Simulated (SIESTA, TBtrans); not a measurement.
# Transport through 1 layer of Ni in Cu(100), on the host's in-plane sites (relaxed at zero bias, lead layers held)

Aim: how much does the transmission of 1 layer of Ni in Cu(100), on the host's in-plane sites (relaxed at zero bias, lead layers held) hang on the level of theory, and what does each level cost? The current runs along the third cell vector; the first and last atoms are layers of the leads.

Program: SIESTA 5.4.2 and TBtrans 5.4.2. Level of theory: PBE, numerical atomic orbitals (DZP), PseudoDojo norm-conserving files converted to PSML; other levels are named step by step, in the first sound run; inputs show where later runs differ. Results are calculated unless marked as measured.

In doubt: a PseudoDojo file used here is known to give poor structures and forces, which bears on pressures, cells, forces and phonons.

## Step 1: Starting point

The cell holds 14 atoms: 13 Cu and 1 Ni. Its edges and angles: a = 2.574 Å, b = 2.574 Å, c = 25.306 Å, α = 90.0°, β = 90.0°, γ = 90.0°. Regions: left electrode layer, 4 atoms (4 Cu); scattering region, 6 atoms (5 Cu and 1 Ni); right electrode layer, 4 atoms (4 Cu). The structure's axis is c.

## Step 2: Relaxing the channel

The cell was put together by a script, and a conductance hangs on how the channel binds, so the channel relaxes first, in a cell of fixed length. The input lists the atoms that are held; the electrode layers are among them, since they must match the electrode run.

RELAX.fdf

```
SystemLabel RELAX
NumberOfAtoms 14
NumberOfSpecies 2
%block ChemicalSpeciesLabel
  1 29 Cu
  2 28 Ni
%endblock ChemicalSpeciesLabel
LatticeConstant 1.0 Ang
%block LatticeVectors
  2.573869 0.000000 0.000000
  0.000000 2.573869 0.000000
  0.000000 0.000000 25.305869
%endblock LatticeVectors
AtomicCoordinatesFormat Ang
%block AtomicCoordinatesAndAtomicSpecies
  0.000000 0.000000 0.910000 1
  1.286934 1.286934 2.730000 1
  0.000000 0.000000 4.550000 1
  1.286934 1.286934 6.370000 1
  0.000000 0.000000 8.190000 1
  1.286934 1.286934 10.010000 1
  0.000000 0.000000 11.742934 2
  1.286934 1.286934 13.475869 1
  0.000000 0.000000 15.295869 1
  1.286934 1.286934 17.115869 1
  0.000000 0.000000 18.935869 1
  1.286934 1.286934 20.755869 1
  0.000000 0.000000 22.575869 1
  1.286934 1.286934 24.395869 1
%endblock AtomicCoordinatesAndAtomicSpecies
%block DM.InitSpin
  7 0.70
%endblock DM.InitSpin
XC.Functional GGA
XC.Authors PBE
PAO.BasisSize DZP
PAO.EnergyShift 0.01 Ry
PAO.SplitNorm 0.15
Mesh.Cutoff 200 Ry
ElectronicTemperature 1200 K
Spin polarized
MaxSCFIterations 100
SCF.MustConverge false
SCF.DM.Tolerance 0.001
SCF.H.Tolerance 0.01 eV
SCF.Mixer.Method Pulay
SCF.Mixer.Weight 0.1
SCF.Mixer.History 8
WriteMullikenPop 1
%block kgrid.MonkhorstPack
  4 0 0 0.0
  0 4 0 0.0
  0 0 1 0.0
%endblock kgrid.MonkhorstPack
Diag.ParallelOverK true
MD.TypeOfRun Broyden
MD.Steps 14
MD.MaxForceTol 0.1 eV/Ang
MD.MaxDispl 0.15 Ang
Geometry.Must.Converge false
WriteForces true
WriteMDXmol true
%block Geometry.Constraints
  atom [1 -- 4]
  atom [11 -- 14]
%endblock Geometry.Constraints
```

Run with:

```bash
$ OMP_NUM_THREADS=1 mpirun -n 4 siesta RELAX.fdf > relax.out
```

The log of the run:

```text
[set-up: chosen lines alone; mixer, timer, moment and ruler lines and repeats of a warning are left out throughout]
                           *  WELCOME TO SIESTA  *
reinit: Reading from file RELAX.fdf
reinit: System Label: RELAX
Semicore shell(s) with  8 electrons included in the valence for Cu
Semicore shell(s) with  8 electrons included in the valence for Ni
%block PAO.Basis                 # Define Basis set
# WARNING: This information might be incomplete!
Cu                    5                    # Species label, number of l-shells
 n=3   0   1                         # n, l, Nzeta
   2.152
   1.000
 n=4   0   2                         # n, l, Nzeta
   6.292      4.520
   1.000      1.000
 n=3   1   1                         # n, l, Nzeta
   2.384
   1.000
 n=4   1   1                         # n, l, Nzeta
   6.292
   1.000
 n=3   2   2                         # n, l, Nzeta
   4.057      2.474
   1.000      1.000
Ni                    5                    # Species label, number of l-shells
 n=3   0   1                         # n, l, Nzeta
   2.208
   1.000
 n=4   0   2                         # n, l, Nzeta
   6.167      4.453
   1.000      1.000
 n=3   1   1                         # n, l, Nzeta
   2.442
   1.000
 n=4   1   1                         # n, l, Nzeta
   6.167
   1.000
 n=3   2   2                         # n, l, Nzeta
   3.774      2.322
   1.000      1.000
%endblock PAO.Basis
siesta: System type = bulk
initatomlists: Number of atoms, orbitals, and projectors:     14   266   252
redata: Spin configuration                          = collinear
redata: Mesh Cutoff                                 =   200.0000 Ry
redata: Max. number of SCF Iter                     =      100
Total number of electrons:   265.000000
siesta: k-grid: Number of k-points = 11
  [ 1 -- 4 ]
  [ 11 -- 14 ]
                        Begin Broyden opt. move =      0
Attempting to read DM from file... Failed...
InitMesh: MESH = 24 x 24 x 216 = 124416
InitMesh: Mesh cutoff (required, used) =   200.000   201.357 Ry
[...]
iscf     Eharris(eV)        E_KS(eV)     FreeEng(eV)     dDmax    Ef(eV) dHmax(eV)
   scf:    1   -70509.281297   -71261.893434   -71262.505567  1.196934  3.644782131.625752
   scf:    2    -2503.744849   -49524.005753   -49524.335083  2.973933  6.995526**********
   scf:    3   -71008.771266   -71490.021805   -71490.474713  3.370196  1.836751 76.099751
   scf:    4   -71259.460176   -71486.761933   -71487.094395  0.243611  1.399312 51.041127
   scf:    5   -71628.730739   -71603.774286   -71604.011398  0.225191  0.221152 14.487359
   scf:    6   -71565.961216   -71600.735578   -71601.020031  0.282392 -0.548521 53.280716
   scf:    7   -71579.235446   -71614.174491   -71614.322676  0.221565 -0.854572 27.067961
   scf:    8   -71607.084527   -71611.816004   -71611.952038  0.016969 -0.916519 36.779239
   scf:    9   -71623.276657   -71621.815042   -71621.982049  0.069108 -0.854210  4.675646
   scf:   10   -71619.799293   -71621.367973   -71621.553844  0.030205 -0.878441  9.739186
   scf:   11   -71620.957967   -71621.881485   -71622.036318  0.040121 -0.904700  4.667889
   scf:   12   -71622.115799   -71622.059567   -71622.217892  0.008570 -0.924175  1.057415
   scf:   13   -71622.065474   -71622.062631   -71622.221095  0.001822 -0.929123  0.935923
   scf:   14   -71622.069755   -71622.066311   -71622.224410  0.004888 -0.945677  0.905744
   scf:   15   -71621.964945   -71622.045336   -71622.206706  0.018978 -0.996949  2.024719
   scf:   16   -71622.080306   -71622.064719   -71622.224683  0.001344 -1.000032  1.301064
   scf:   17   -71622.083729   -71622.079929   -71622.237613  0.002503 -1.003170  0.073154
   scf:   18   -71622.080789   -71622.080350   -71622.237963  0.001254 -1.004554  0.045556
   scf:   19   -71622.081333   -71622.080849   -71622.238311  0.001584 -1.004512  0.111226
   scf:   20   -71622.082197   -71622.081423   -71622.239132  0.005090 -1.003491  0.057373
   scf:   21   -71622.081974   -71622.081651   -71622.239447  0.002855 -1.003070  0.026151
   scf:   22   -71622.081912   -71622.081717   -71622.239683  0.003348 -1.003048  0.028297
   scf:   23   -71622.081661   -71622.081680   -71622.239741  0.001339 -1.002847  0.014212
   scf:   24   -71622.081649   -71622.081663   -71622.239764  0.000666 -1.003047  0.014295
   scf:   25   -71622.081658   -71622.081660   -71622.239781  0.000542 -1.002614  0.014876
   scf:   26   -71622.081618   -71622.081636   -71622.239802  0.000809 -1.002651  0.018095
   scf:   27   -71622.081653   -71622.081639   -71622.239830  0.001351 -1.002400  0.007055
   scf:   28   -71622.081632   -71622.081634   -71622.239838  0.000599 -1.002383  0.005158
SCF Convergence by DM+H criterion
max |DM_out - DM_in|         :     0.0005986888
max |H_out - H_in|      (eV) :     0.0051579635
SCF cycle converged after 28 iterations
[...]
siesta: E_KS(eV) =           -71622.0816
[...]
Max    0.080616    constrained
[...]
outcoor: Relaxed atomic coordinates (Ang):
[...]
siesta: Final energy (eV):
siesta:  Band Struct. =   -9753.142770
siesta:       Kinetic =   32901.245011
siesta:       Hartree =   21438.942187
siesta:         Edftu =       0.000000
siesta:       Eso     =       0.000000
siesta:    Ext. field =       0.000000
siesta:         Exch. =   -8382.488685
siesta:         Corr. =    -445.479908
siesta:     Bulk bias =       0.000000
siesta:   Exch.-corr. =   -8827.968593
siesta:  Ion-electron =  -76402.468843
siesta:       Ion-ion =  -40731.831395
siesta:       Ekinion =       0.000000
siesta: D3 dispersion =       0.000000
siesta:         Total =  -71622.081634
siesta:         Fermi =      -1.002383
[...]
WARNING: BASIS_ENTHALPY and BASIS_HARRIS_ENTHALPY files are deprecated. They will be removed in future releases.
[...]
Mulliken Atomic Populations:
Atom #   charge [q] valence [e]      Sz [e]  Species
     1     0.000008   18.999992   -0.000012  Cu
     2     0.000049   18.999951   -0.000010  Cu
     3     0.000478   18.999522   -0.000011  Cu
     4    -0.003477   19.003477   -0.000017  Cu
     5     0.023795   18.976205   -0.000207  Cu
     6    -0.177688   19.177688   -0.000465  Cu
     7     0.313672   17.686328    0.005767  Ni
     8    -0.177882   19.177882   -0.000465  Cu
     9     0.023472   18.976528   -0.000207  Cu
    10    -0.002883   19.002883   -0.000017  Cu
    11    -0.000097   19.000097   -0.000011  Cu
    12     0.000557   18.999443   -0.000010  Cu
    13    -0.000292   19.000292   -0.000012  Cu
    14     0.000286   18.999714   -0.000017  Cu
-------------------------------------------
 Total     0.000000                0.004304
[...]
Job completed
Job completed
```

It took 29 s on 4 MPI ranks of Arm Neoverse V1, shared host; peak memory 0.8 GiB.

The forces met their limit at the starting geometry, so no atom was moved.

## Step 3: The electrode

This step: PBE, numerical atomic orbitals (DZP), PseudoDojo norm-conserving files converted to PSML; periodic bulk run (SIESTA 5.4.2).

System of this step: principal layer of the lead. The cell holds 4 atoms: 4 Cu. Its edges and angles: a = 2.574 Å, b = 2.574 Å, c = 7.280 Å, α = 90.0°, β = 90.0°, γ = 90.0°. The structure's axis is c.

First the electrode alone: a periodic run of one principal layer, saved for the self-energies. Its Fermi level is the reference for all that follows.

ELEC.fdf

```
SystemLabel ELEC
NumberOfAtoms 4
NumberOfSpecies 2
%block ChemicalSpeciesLabel
  1 29 Cu
  2 28 Ni
%endblock ChemicalSpeciesLabel
LatticeConstant 1.0 Ang
%block LatticeVectors
  2.573869 0.000000 0.000000
  0.000000 2.573869 0.000000
  0.000000 0.000000 7.280000
%endblock LatticeVectors
AtomicCoordinatesFormat Ang
%block AtomicCoordinatesAndAtomicSpecies
  0.000000 0.000000 0.910000 1
  1.286934 1.286934 2.730000 1
  0.000000 0.000000 4.550000 1
  1.286934 1.286934 6.370000 1
%endblock AtomicCoordinatesAndAtomicSpecies
%block DM.InitSpin
%endblock DM.InitSpin
XC.Functional GGA
XC.Authors PBE
PAO.BasisSize DZP
PAO.EnergyShift 0.01 Ry
PAO.SplitNorm 0.15
Mesh.Cutoff 300 Ry
ElectronicTemperature 300 K
Spin polarized
MaxSCFIterations 200
SCF.MustConverge true
SCF.DM.Tolerance 0.0001
SCF.H.Tolerance 0.001 eV
SCF.Mixer.Method Pulay
SCF.Mixer.Weight 0.05
SCF.Mixer.History 10
WriteMullikenPop 1
%block kgrid.MonkhorstPack
  10 0 0 0.0
  0 10 0 0.0
  0 0 14 0.0
%endblock kgrid.MonkhorstPack
Diag.ParallelOverK true
TS.HS.Save true
TS.DE.Save true
```

Run with:

```bash
$ OMP_NUM_THREADS=1 mpirun -n 4 siesta ELEC.fdf > periodic.lead.out
```

The log of the run:

```text
[set-up: chosen lines alone; mixer, timer, moment and ruler lines and repeats of a warning are left out throughout]
                           *  WELCOME TO SIESTA  *
reinit: Reading from file ELEC.fdf
*** WARNING:  FDF module: fdf_read: block DM.InitSpin is empty...
reinit: System Label: ELEC
Semicore shell(s) with  8 electrons included in the valence for Cu
Semicore shell(s) with  8 electrons included in the valence for Ni
%block PAO.Basis                 # Define Basis set
# WARNING: This information might be incomplete!
Cu                    5                    # Species label, number of l-shells
 n=3   0   1                         # n, l, Nzeta
   2.152
   1.000
 n=4   0   2                         # n, l, Nzeta
   6.292      4.520
   1.000      1.000
 n=3   1   1                         # n, l, Nzeta
   2.384
   1.000
 n=4   1   1                         # n, l, Nzeta
   6.292
   1.000
 n=3   2   2                         # n, l, Nzeta
   4.057      2.474
   1.000      1.000
Ni                    5                    # Species label, number of l-shells
 n=3   0   1                         # n, l, Nzeta
   2.208
   1.000
 n=4   0   2                         # n, l, Nzeta
   6.167      4.453
   1.000      1.000
 n=3   1   1                         # n, l, Nzeta
   2.442
   1.000
 n=4   1   1                         # n, l, Nzeta
   6.167
   1.000
 n=3   2   2                         # n, l, Nzeta
   3.774      2.322
   1.000      1.000
%endblock PAO.Basis
siesta: System type = bulk
initatomlists: Number of atoms, orbitals, and projectors:      4    76    72
redata: Spin configuration                          = collinear
redata: Mesh Cutoff                                 =   300.0000 Ry
redata: Max. number of SCF Iter                     =      200
Total number of electrons:    76.000000
siesta: k-grid: Number of k-points = 760
Attempting to read DM from file... Failed...
InitMesh: MESH = 30 x 30 x 80 = 72000
InitMesh: Mesh cutoff (required, used) =   300.000   333.748 Ry
[...]
iscf     Eharris(eV)        E_KS(eV)     FreeEng(eV)     dDmax    Ef(eV) dHmax(eV)
   scf:    1   -20458.985975   -20577.881684   -20577.889031  0.927116  3.746215 26.729476
   scf:    2   -20609.999254   -20594.457319   -20594.463731  0.179777  2.907721 22.420619
   scf:    3   -20644.184791   -20633.299508   -20633.303288  0.623145 -0.864593  0.222899
   scf:    4   -20633.321980   -20633.315168   -20633.318667  0.010739 -0.843654  0.258541
   scf:    5   -20633.312623   -20633.315397   -20633.318453  0.031576 -1.021908  0.202466
   scf:    6   -20633.315835   -20633.317989   -20633.321315  0.011769 -1.014779  0.039898
   scf:    7   -20633.319214   -20633.318678   -20633.321918  0.006318 -1.051118  0.033907
mix: Pulay -- inversion failed, > SVD [rank/size] 4 / 6
   scf:    8   -20633.318842   -20633.318786   -20633.322004  0.000553 -1.045868  0.001051
   scf:    9   -20633.318790   -20633.318788   -20633.322004  0.000086 -1.046088  0.000132
SCF Convergence by DM+H criterion
max |DM_out - DM_in|         :     0.0000864785
max |H_out - H_in|      (eV) :     0.0001318020
SCF cycle converged after 9 iterations
[...]
siesta: E_KS(eV) =           -20633.3188
[...]
Max    0.000013    constrained
[...]
siesta: Final energy (eV):
siesta:  Band Struct. =   -2792.903386
siesta:       Kinetic =    9460.153674
siesta:       Hartree =    6201.594819
siesta:         Edftu =       0.000000
siesta:       Eso     =       0.000000
siesta:    Ext. field =       0.000000
siesta:         Exch. =   -2409.182096
siesta:         Corr. =    -127.742722
siesta:     Bulk bias =       0.000000
siesta:   Exch.-corr. =   -2536.924819
siesta:  Ion-electron =  -22032.941791
siesta:       Ion-ion =  -11725.200672
siesta:       Ekinion =       0.000000
siesta: D3 dispersion =       0.000000
siesta:         Total =  -20633.318788
siesta:         Fermi =      -1.046088
[...]
WARNING: BASIS_ENTHALPY and BASIS_HARRIS_ENTHALPY files are deprecated. They will be removed in future releases.
[...]
Mulliken Atomic Populations:
Atom #   charge [q] valence [e]      Sz [e]  Species
     1    -0.000001   19.000001    0.000000  Cu
     2     0.000001   18.999999    0.000000  Cu
     3    -0.000001   19.000001    0.000000  Cu
     4     0.000001   18.999999    0.000000  Cu
-------------------------------------------
 Total    -0.000000                0.000000
[...]
Job completed
Job completed
```

The job ended after 24 s (4 MPI ranks; peak memory 0.71 GiB).

Numbers from this step:

```yaml
free_energy: -20633.3220 eV
fermi_energy: -1.046 eV
orbitals: 76
largest_coupling_past_the_next_principal_layer: 0 eV
```

The Mulliken moment vanishes on all atoms.

SIESTA lists orbital radii in bohr. The longest on the lead's atoms, 6.29 bohr, is 3.33 Å, so two such orbitals overlap up to 6.66 Å; the nearest atoms of layers two apart are 9.28 Å apart. The projectors of the pseudopotentials let the Hamiltonian reach a little farther than the overlap.

A principal layer may touch only the next one. The stored Hamiltonian has no element past the next layer.

[end of part 1 of 3]

[Logs are printed without paths, hosts, clocks, repeated set-up lines and the standing remarks that a program may print on its own settings, such as how far it seeks lower states.]

[Hosts, paths, dates, database ids (printed as entryN), source tags and the programs' standing remarks are cut or masked in the printed files.]

[The hand estimate by Mott's formula is printed only where it lies within 25 % of the full integral.]
